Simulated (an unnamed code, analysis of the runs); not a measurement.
# Scatterers in a linear Au chain, part 3 of 4

Which defect blocks the current most, and in which spin?

unnamed code; DFT PBEsol, plane waves, PAW; relaxation of a chain's period (the session's first sound run).

So far, transmission at the energy nearest the Fermi level, one spin: step 5 (transmission between the leads, 13 atoms) 0.0110.

**6. Landauer integrals**

This step: Landauer integrals over the computed T(E), interpolated linearly between its energies (analysis of the runs above).

Conductance and thermopower are moments of T(E) over the thermal window; sliding the window along E stands for a gate that leaves T(E) rigid.

Numbers from this step:

| Item | Value |
| --- | --- |
| conductance at 300 K, interpolated from T(E) | 0.01104 G₀ |
| thermopower at 300 K | 9.169 μV/K |
| Lorenz number over L0 | 1.023 |

T(E) held rigid; rough near sharp steps of T(E). Table of conductance at 300 K by shift of the leads' level:

```csv
shift of the leads' level (eV),conductance at 300 K (G₀)
-1.15,0.00203
-1.05,0.0183
-1.00,0.0484
-0.90,0.354
-0.85,0.315
-0.75,0.0321
-0.70,0.0123
-0.60,0.00591
-0.55,0.00555
-0.45,0.00598
-0.40,0.00649
-0.30,0.00808
-0.25,0.00949
-0.15,0.0135
-0.10,0.0131
0.00,0.0110
0.05,0.0105
0.15,0.00971
0.20,0.00949
0.30,0.00930
0.35,0.00932
0.45,0.00961
0.50,0.00987
0.60,0.0106
0.65,0.0112
0.75,0.0125
0.80,0.0133
0.90,0.0155
0.95,0.0168
1.05,0.0200
1.10,0.0221
1.20,0.0272
1.25,0.0304
1.35,0.0384
1.40,0.0435
1.50,0.0565
1.55,0.0649
1.65,0.0864
```

T(E) held rigid; rough near sharp steps of T(E). Table of thermopower at 300 K by shift of the leads' level:

```csv
shift of the leads' level (eV),thermopower at 300 K (μV/K)
-1.15,-240
-1.05,-171
-1.00,-183
-0.90,-46.4
-0.85,71.0
-0.75,213
-0.70,156
-0.60,25.3
-0.55,3.75
-0.45,-10.3
-0.40,-13.3
-0.30,-20.9
-0.25,-27.1
-0.15,-7.67
-0.10,10.5
0.00,9.17
0.05,7.06
0.15,4.12
0.20,2.79
0.30,0.202
0.35,-1.04
0.45,-3.37
0.50,-4.46
0.60,-6.48
0.65,-7.43
0.75,-9.20
0.80,-10.0
0.90,-11.6
0.95,-12.4
1.05,-13.9
1.10,-14.6
1.20,-16.0
1.25,-16.6
1.35,-18.0
1.40,-18.6
1.50,-19.9
1.55,-20.6
1.65,-21.7
```

The two levels move by half the bias each and T(E) is held rigid. The current from the zero-bias T(E) by bias:

```csv
bias (V),current from the zero-bias T(E) (μA)
0.000,0
0.100,0.0858
0.200,0.174
0.300,0.264
0.400,0.351
0.500,0.428
0.600,0.498
0.700,0.563
0.800,0.626
0.900,0.687
1.000,0.747
1.100,0.807
1.200,0.870
1.300,0.937
1.400,1.02
1.500,1.14
1.600,1.44
1.700,2.29
1.800,3.78
1.900,4.81
2.000,5.23
```

By hand, Mott's formula: S = −(π²k²T/3e) d ln T/dE, and π²k²T/3e = 7.33 μV/K × eV at 300 K. The computed T is 0.0121 at -0.075 eV and 0.0103 at +0.065 eV, so d ln T/dE ≈ -1.19 per eV and S ≈ 8.71 μV/K, against 9.17 from the integrals.

The thermopower is 9.17 μV/K. The Lorenz ratio is 1.02, where the Wiedemann-Franz law gives 1. Moving the level by up to 0.1 eV either way gives 5.5 to 12 μV/K.

**7. Relaxation of the scattering region, 15 atoms**

This step: DFT PBEsol, plane waves, PAW; relaxation of a junction in a chain, ends held (unnamed code).

System of this step: linear Au chain, CC set into the chain. The cell holds 15 atoms: 13 Au and 2 C. Its edges and angles: a = 7.500 Å, b = 7.500 Å, c = 35.653 Å, α = 90.0°, β = 90.0°, γ = 90.0°. Regions: held atoms, 8 atoms (8 Au); free atoms, 7 atoms (5 Au and 2 C). Vacuum lies along a and b. The structure's axis is c.

7 atoms at the defect are free to relax, while 8 stay where the perfect chain has them, so that the ends still repeat as a lead.

The input, input.yaml:

```yaml
crystal:
  lattice:
    - [7.5, 0.0, 0.0]
    - [0.0, 7.5, 0.0]
    - [0.0, 0.0, 35.6532]
  atoms:
    - { symbol: Au, position: [0.5, 0.5, 0.0] }
    - { symbol: Au, position: [0.5, 0.5, 0.070950153] }
    - { symbol: Au, position: [0.5, 0.5, 0.141900306] }
    - { symbol: Au, position: [0.5, 0.5, 0.212850459] }
    - { symbol: Au, position: [0.5, 0.5, 0.283800613] }
    - { symbol: Au, position: [0.5, 0.5, 0.354750766] }
    - { symbol: Au, position: [0.5, 0.5, 0.425700919] }
    - { symbol: Au, position: [0.5, 0.5, 0.574299081] }
    - { symbol: Au, position: [0.5, 0.5, 0.645249234] }
    - { symbol: Au, position: [0.5, 0.5, 0.716199387] }
    - { symbol: Au, position: [0.5, 0.5, 0.787149541] }
    - { symbol: Au, position: [0.5, 0.5, 0.858099694] }
    - { symbol: Au, position: [0.5, 0.5, 0.929049847] }
    - { symbol: C, position: [0.5, 0.5, 0.482189537] }
    - { symbol: C, position: [0.5, 0.5, 0.517810463] }
kpoints:
  mp_grid: { grid: [1, 1, 2] }
scf:
  occupations: { method: fermi_dirac, width: 0.05 }
hamiltonian:
  xc: pbesol
relax:
  constraints: [{ sites: [0, 1, 2, 3, 9, 10, 11, 12] }]
  f_tol: 0.03
  max_steps: 40
```

The run is started by

```bash
$ dft run input.yaml --threads 4 --pin off --max-ram 8192MiB --backend cpu --events-out ev --progress --plain --runs-dir out
```

Numbers of over 12 decimals in the logs are rounded to 6 here.

What it wrote:

```text
Warning: crystal.symmetry: narrowed to the stabiliser of the relax constraints — unitary ops 16 → 8; lowered at sites 4, 9 (the operations that carried what is held of a site onto what its image site leaves free; the constrained walk keeps no symmetry that its constraints do not admit)
[...]
Crystal: 15 atoms, lattice volume = 2005.492 Å³
Basis set: ecut = 420 eV, 39207 PW (Γ), exchange–correlation on 108×108×480 points (8 copies of the dense FFT grid, shifted against one another)
Bands: 153, of which v1, the nominal top of the filled ones, is band 128 counted from 1 (127 counted from 0)
Symmetry: 8 space group operations
k-points: 2
[...]
SCF iter   1: F=—  HF=-169556.630079 eV  |F-HF|=—  |Δ(HF+E_count)|=         —  Δρ=4.08e-3  dr2=1.28e0  ethr=1.77e-3  ⟨swp⟩=7.5  Hψ=1338  notcnv=0
[...]
SCF iter  13: F=-169556.571857 eV  HF=-169556.571859 eV  |F-HF|=2.90e-6  |Δ(HF+E_count)|=   1.18e-5  Δρ=1.67e-5  dr2=9.26e-6  ethr=8.82e-9  ⟨swp⟩=4.0  Hψ=947  notcnv=0
SCF 1 converged in 13 iterations: F = -169556.571857 eV  dr2 = 9.26e-6
[...]
relax step   1: F+E_penalty+E_count = -169556.57185656 eV  Δ(F+E_penalty+E_count) = +0.000e0 eV  max|allowed force component| = 1.962e0 eV/Å  Δτ_max = 0.0000 Å  (13 SCF iters, dr2 threshold 2.25e-5 eV, accepted)
[...]
SCF iter  11: F=-169556.827703 eV  HF=-169556.827736 eV  |F-HF|=3.28e-5  |Δ(HF+E_count)|=   7.14e-5  Δρ=3.39e-5  dr2=5.54e-5  ethr=3.57e-8  ⟨swp⟩=4.0  Hψ=948  notcnv=0
SCF 2 converged in 11 iterations: F = -169556.827703 eV  dr2 = 5.54e-5
[...]
relax step   2: F+E_penalty+E_count = -169556.82770279 eV  Δ(F+E_penalty+E_count) = -2.558e-1 eV  max|allowed force component| = 5.858e-1 eV/Å  Δτ_max = 0.1092 Å  (11 SCF iters, dr2 threshold 1.00e-4 eV, accepted)
SCF iter   1: F=—  HF=-169556.848851 eV  |F-HF|=—  |Δ(HF+E_count)|=         —  Δρ=1.72e-3  dr2=5.72e-1  ethr=5.22e-4  ⟨swp⟩=5.0  Hψ=589  notcnv=0  defer=28
[...]
SCF iter  10: F=-169556.839676 eV  HF=-169556.839673 eV  |F-HF|=2.57e-6  |Δ(HF+E_count)|=   2.36e-5  Δρ=1.79e-5  dr2=1.61e-5  ethr=8.41e-9  ⟨swp⟩=3.0  Hψ=1123  notcnv=0
SCF 3 converged in 10 iterations: F = -169556.839676 eV  dr2 = 1.61e-5
relax step   3: F+E_penalty+E_count = -169556.83967589 eV  Δ(F+E_penalty+E_count) = -1.197e-2 eV  max|allowed force component| = 9.042e-2 eV/Å  Δτ_max = 0.0317 Å  (10 SCF iters, dr2 threshold 2.14e-5 eV, accepted)
SCF iter   1: F=—  HF=-169556.841512 eV  |F-HF|=—  |Δ(HF+E_count)|=         —  Δρ=1.28e-4  dr2=3.21e-4  ethr=5.00e-5  ⟨swp⟩=3.5  Hψ=396  notcnv=0  defer=28
[...]
SCF iter  11: F=-169556.840131 eV  HF=-169556.840131 eV  |F-HF|=3.49e-8  |Δ(HF+E_count)|=   2.47e-8  Δρ=1.04e-6  dr2=4.74e-8  ethr=3.92e-11  ⟨swp⟩=4.0  Hψ=936  notcnv=0
SCF 4 converged in 11 iterations: F = -169556.840131 eV  dr2 = 4.74e-8
relax step   4: F+E_penalty+E_count = -169556.84013070 eV  Δ(F+E_penalty+E_count) = -4.548e-4 eV  max|allowed force component| = 2.940e-2 eV/Å  Δτ_max = 0.0037 Å  (11 SCF iters, accepted)
SCF converged after 11 iterations
Free energy (F): -169556.840131 eV
[...]
Internal energy: -169556.581501 eV  (E = F + TS)
E sigma→0 (E₀):  -169556.710816 eV
Entropy (-TS):   -0.258630 eV (-17.242 meV/atom)
Fermi energy:    -3.644244 eV
[...]
--- Forces (eV/Å), atoms counted from 1 ---
  atom   1  Au     0.00000000     0.00000000    -0.00077681
  atom   2  Au     0.00000000     0.00000000     0.02332587
  atom   3  Au    -0.00000000     0.00000000    -0.07269841
  atom   4  Au     0.00000000     0.00000000     0.37322567
  atom   5  Au    -0.00000000     0.00000000     0.00214280
  atom   6  Au     0.00000000     0.00000000     0.00039302
  atom   7  Au    -0.00000000     0.00000000    -0.00289024
  atom   8  Au    -0.00000000     0.00000000     0.00007260
  atom   9  Au     0.00000000     0.00000000     0.00149731
  atom  10  Au    -0.00000000     0.00000000    -0.25987746
  atom  11  Au     0.00000000     0.00000000    -0.12056704
  atom  12  Au     0.00000000     0.00000000     0.08199523
  atom  13  Au     0.00000000     0.00000000    -0.02740478
  atom  14  C     -0.00000000     0.00000000    -0.02768199
  atom  15  C      0.00000000     0.00000000     0.02940058
  max |Σ_I F_I| component: 1.56e-4 eV/Å
--- Relaxed structure (4 steps of the walk, 4 accepted, 0 SCFs on fresh bases) ---
  F+E_penalty+E_count = -169556.84013070 eV   max|allowed force component| = 2.940e-2 eV/Å
  atoms:
    - { symbol: Au, position: [0.5, 0.5, 0.0] }
    - { symbol: Au, position: [0.5, 0.5, 0.070950] }
    - { symbol: Au, position: [0.5, 0.5, 0.141900] }
    - { symbol: Au, position: [0.5, 0.5, 0.212850] }
    - { symbol: Au, position: [0.5, 0.5, 0.284709] }
    - { symbol: Au, position: [0.5, 0.5, 0.357432] }
    - { symbol: Au, position: [0.5, 0.5, 0.429548] }
    - { symbol: Au, position: [0.5, 0.5, 0.571379] }
    - { symbol: Au, position: [0.5, 0.5, 0.643464] }
    - { symbol: Au, position: [0.5, 0.5, 0.716199] }
    - { symbol: Au, position: [0.5, 0.5, 0.787150] }
    - { symbol: Au, position: [0.5, 0.5, 0.858100] }
    - { symbol: Au, position: [0.5, 0.5, 0.929050] }
    - { symbol: C, position: [0.5, 0.5, 0.482724] }
    - { symbol: C, position: [0.5, 0.5, 0.518198] }
```

It took 41 s on 4 threads of Arm Neoverse V2, shared host; peak memory 2.8 GiB; 2.6 min of CPU time.

The steps of the relaxation:

```csv
step,energy less that of the first step (eV),largest force component (eV/Å)
1,0.0000,1.9620
2,-0.2558,0.5858
3,-0.2678,0.0904
4,-0.2683,0.0294
```

The atoms that moved most (Å):

```csv
atom,dx,dy,dz,length
Au7,0.000,0.000,0.137,0.137
Au8,0.000,0.000,-0.104,0.104
Au6,0.000,0.000,0.096,0.096
Au9,0.000,0.000,-0.064,0.064
Au5,0.000,0.000,0.032,0.032
C14,0.000,0.000,0.019,0.019
C15,0.000,0.000,0.014,0.014
```

This step gave:

- energy at zero smearing: -169556.7108 eV

The largest force component on a free atom ends at 0.029 eV/Å, under the limit of 0.03. The first C ends nearest to C at 1.26 Å and Au at 1.90 Å.

**8. The open system, 15 atoms**

This step: DFT PBEsol, plane waves, PAW; transmission of a junction in a chain (unnamed code).

The transmission is computed for this geometry in the same way.

The input, input.yaml:

```yaml
crystal:
  lattice:
    - [7.5, 0.0, 0.0]
    - [0.0, 7.5, 0.0]
    - [0.0, 0.0, 35.6532]
  atoms:
    - { symbol: Au, position: [0.5, 0.5, 0.0] }
    - { symbol: Au, position: [0.5, 0.5, 0.070950153] }
    - { symbol: Au, position: [0.5, 0.5, 0.141900306] }
    - { symbol: Au, position: [0.5, 0.5, 0.212850459] }
    - { symbol: Au, position: [0.5, 0.5, 0.2847090655] }
    - { symbol: Au, position: [0.5, 0.5, 0.3574316733] }
    - { symbol: Au, position: [0.5, 0.5, 0.4295476955] }
    - { symbol: Au, position: [0.5, 0.5, 0.5713789701] }
    - { symbol: Au, position: [0.5, 0.5, 0.6434637122] }
    - { symbol: Au, position: [0.5, 0.5, 0.716199387] }
    - { symbol: Au, position: [0.5, 0.5, 0.787149541] }
    - { symbol: Au, position: [0.5, 0.5, 0.858099694] }
    - { symbol: Au, position: [0.5, 0.5, 0.929049847] }
    - { symbol: C, position: [0.5, 0.5, 0.4827237786] }
    - { symbol: C, position: [0.5, 0.5, 0.5181975301] }
kpoints:
  mp_grid: { grid: [1, 1, 4] }
scf:
  occupations: { method: fermi_dirac, width: 0.05 }
hamiltonian:
  xc: pbesol
output:
  transmission:
    e_range: [-2, 2]
    de: 0.035
    kmesh: [1, 1]
    reduced_basis: true
    leads: [[12, 0]]
  dos: { projected: true, e_range: [-4, 3] }
  write_potential: true
  write_density: true
  volumetric_format: npy
```

What it wrote:

```text
[...]
Crystal: 15 atoms, lattice volume = 2005.492 Å³
Basis set: ecut = 420 eV, 39207 PW (Γ)
Bands: 153, of which v1, the nominal top of the filled ones, is band 128 counted from 1 (127 counted from 0)
Symmetry: 8 space group operations
[...]
k-points: 3 of 4 (time reversal used)
[...]
SCF iter   1: F=—  HF=-169556.905312 eV  |F-HF|=—  |Δ(HF+E_count)|=         —  Δρ=4.95e-3  dr2=2.67e0  ethr=1.77e-3  ⟨swp⟩=7.7  Hψ=1862  notcnv=0  defer=6
[...]
SCF iter  18: F=-169556.837160 eV  HF=-169556.837160 eV  |F-HF|=2.44e-9  |Δ(HF+E_count)|=   4.98e-9  Δρ=8.72e-7  dr2=3.55e-8  ethr=3.92e-11  ⟨swp⟩=17.0  Hψ=2012  notcnv=0
SCF 1 converged in 18 iterations: F = -169556.837160 eV  dr2 = 3.55e-8
[...]
transmission: 45 of 270 steps passed
transmission: 90 of 270 steps passed
[...]
transmission: 270 of 270 steps passed
[...]
SCF converged after 18 iterations
Free energy (F): -169556.837160 eV
[...]
Internal energy: -169556.571820 eV  (E = F + TS)
E sigma→0 (E₀):  -169556.704490 eV
Entropy (-TS):   -0.265340 eV (-17.689 meV/atom)
Fermi energy:    -3.646353 eV
[...]
--- Band table (eV) ---
  k-point 0: bands = [... 124 lower, -3.7230, -3.7230, -3.6830, -3.6830, -3.6049, -3.2464, -2.3156, -1.4889, ... 21 higher]
  k-point 1: bands = [... 124 lower, -3.7719, -3.7719, -3.6663, -3.6551, -3.6551, -3.1766, -2.3900, -1.4117, ... 21 higher]
  k-point 2: bands = [... 124 lower, -3.8182, -3.8182, -3.7315, -3.6408, -3.6408, -3.1093, -2.4648, -1.3352, ... 21 higher]
--- Transmission ---
  basis      : 497 plane waves across, 45 finite elements along
  points     : 1, standing for a mesh of 1 x 1
[...]
filled         : 15.0 meV over the level at which it is neutral
    channels       : 1.000000e0 a spin
[...]
junction   : crystal 0 to crystal 0, -0.57 to 32.56 Å
    transmission   : 2.587024e-1 a spin
[...]
conductance    : 1.1686e14 S/m² at 300 K (1.1749e14 on every other energy)
[...]
resistance     : 4.7098e-3 Ω µm² beyond half of each lead's own
```

Wall time 78 s (4 threads); peak memory 3.4 GiB; 4.9 min of CPU time.

Numbers from this step:

```yaml
energy_at_zero_smearing: -169556.7045 eV
transmission_at_the_energy_nearest_the_fermi_level_one_spin: 0.2587
channels_at_the_energy_nearest_the_fermi_level_one_spin: 1
step_of_the_lead_s_hamiltonian: 12 meV
conductance_of_the_junction: 0.8484 G₀
```

Transmission, one spin against energy, zero at the Fermi level:

energy (eV), transmission, one spin and a bar:
```
   -2.000       0.57 #########
   -1.895       0.63 ##########
   -1.790       0.71 ###########
   -1.685       0.82 #############
   -1.615       0.91 ##############
   -1.510       1.06 #################
   -1.405       1.26 ####################
   -1.300       1.67 ###########################
   -1.265       1.86 ##############################
   -1.195       1.66 ###########################
   -1.090       1.20 ###################
   -0.985       1.04 ################
   -0.915       0.93 ###############
   -0.810       0.76 ############
   -0.705       0.66 ##########
   -0.600       0.65 ##########
   -0.495       0.73 ###########
   -0.390       0.88 ##############
   -0.285       1.05 ################
   -0.215       1.20 ###################
   -0.110       1.58 #########################
   -0.040       1.81 #############################
   -0.005       0.26 ###
    0.100       0.21 ##
    0.205       0.17 ##
    0.310       0.14 #
    0.415       0.12 #
    0.485       0.11 #
    0.590       0.09 #
    0.695       0.09 
    0.800       0.08 
    0.905       0.07 
    1.010       0.07 
    1.115       0.07 
    1.185       0.07 
    1.290       0.06 
    1.395       0.06 
    1.500       0.06 
    1.605       0.06 
    1.710       0.06 
    1.815       0.06 
    1.885       0.06
```

Table of open channels of the lead, one spin by energy, zero at the Fermi level:

```csv
energy (eV),"open channels of the lead, one spin"
-2.000,3
-1.895,3
-1.790,3
-1.685,3
-1.615,3
-1.510,5
-1.405,5
-1.300,5
-1.195,6
-1.090,6
-0.985,6
-0.915,4
-0.810,4
-0.705,4
-0.600,4
-0.495,4
-0.390,4
-0.285,4
-0.215,4
-0.110,3
-0.005,1
0.100,1
0.205,1
0.310,1
0.415,1
0.485,1
0.590,1
0.695,1
0.800,1
0.905,1
1.010,1
1.115,1
1.185,1
1.290,1
1.395,1
1.500,1
1.605,1
1.710,1
1.815,1
1.885,1
```

Projected DOS an atom over height of the atomic layer and energy from the Fermi level. Layers: Au Au Au Au Au Au Au C C Au Au Au Au Au Au (hydrogen named only where alone); broadened by a Gaussian of 0.15 eV, since few k-points sample the long cell.

Values in states/eV, 22 rows by 15 columns, each cell a mean:
```
0.5 0.2 0.0 0.5 0.4 0.0 0.2 0.1 0.1 0.2 0.0 0.4 0.5 0.0 0.2
0.5 0.2 0.0 0.4 0.3 0.0 0.2 0.1 0.1 0.2 0.0 0.3 0.4 0.0 0.2
0.1 0.1 0.0 0.1 0.1 0.0 0.0 0.0 0.0 0.0 0.0 0.1 0.1 0.0 0.1
0.0 0.4 0.2 0.1 0.5 0.2 0.1 0.1 0.1 0.1 0.2 0.4 0.1 0.2 0.4
0.1 0.5 0.4 0.1 0.6 0.3 0.2 0.2 0.2 0.2 0.3 0.6 0.1 0.4 0.5
1.3 1.0 1.2 0.8 0.8 1.0 0.9 1.3 1.3 0.9 1.0 0.9 0.8 1.2 1.0
2.9 2.7 3.0 2.7 1.6 1.9 1.4 2.0 2.0 1.4 1.9 1.6 2.7 3.0 2.7
2.0 2.2 2.9 3.8 1.8 2.1 0.9 0.9 0.9 0.9 2.1 1.9 3.8 2.8 2.1
3.1 2.4 1.8 3.6 2.9 2.1 1.0 0.5 0.5 1.0 2.0 2.8 3.4 1.8 2.4
5.4 5.1 4.9 6.7 5.1 3.8 1.7 0.5 0.4 1.7 3.6 4.8 6.3 4.8 5.2
6.7 7.4 7.2 6.5 7.1 9.6 2.9 0.5 0.5 2.9 9.5 6.8 6.5 7.1 7.4
6.5 6.4 7.0 4.9 7.6 7.6 2.8 0.5 0.5 2.8 7.7 7.5 5.0 7.1 6.2
3.7 4.1 3.4 3.0 4.2 3.8 6.6 0.4 0.4 6.5 3.9 4.5 3.2 3.6 4.2
1.5 1.4 1.3 1.5 1.1 2.6 7.8 0.4 0.4 7.8 2.8 1.1 1.5 1.4 1.4
1.6 0.6 1.6 0.7 1.4 1.5 1.4 0.3 0.2 1.4 1.5 1.2 0.6 1.6 0.5
0.8 1.8 1.1 1.2 2.3 1.4 0.5 0.3 0.3 0.5 1.4 2.0 1.0 1.2 1.7
1.5 1.8 1.2 2.5 2.4 1.2 0.6 0.3 0.3 0.6 1.2 2.3 2.2 1.0 2.0
1.8 2.1 2.4 2.2 1.3 0.6 1.1 0.1 0.2 1.2 0.6 1.7 2.5 2.2 1.9
2.5 2.0 2.0 1.2 0.8 1.8 3.1 0.3 0.3 3.0 1.8 1.1 1.5 2.2 2.0
0.9 0.4 0.7 0.4 0.4 1.5 3.4 0.9 0.9 3.3 1.5 0.5 0.5 0.7 0.4
0.1 0.2 0.2 0.1 0.3 0.7 2.6 1.0 1.0 2.6 0.7 0.3 0.1 0.2 0.2
0.0 0.7 0.6 0.0 0.9 0.8 0.4 0.3 0.3 0.4 0.8 0.8 0.0 0.6 0.7
```
Columns: height of the atomic layer (Å) from 0 to 33.1 (not evenly spaced); rows upwards: energy from the Fermi level (eV) from -3.98 to 1.47.

The conductance is 0.848 G₀, with 1 channel a spin open in the lead; the transmission at the nearest energy alone would give 0.259 G₀, so T(E) varies within the thermal window. The lead's Hamiltonian steps by 12.0 meV, which the program lets pass, though it counts in the error estimate. The largest term of the program's error estimate is 37 %.

(Part 3 of 4 ends here.)

[Logs are printed without paths, hosts, clocks, repeated set-up lines and the standing remarks that a program may print on its own settings, such as how far it seeks lower states.]

[Hosts, paths, dates, database ids (printed as entryN), source tags and the programs' standing remarks are cut or masked in the printed files.]
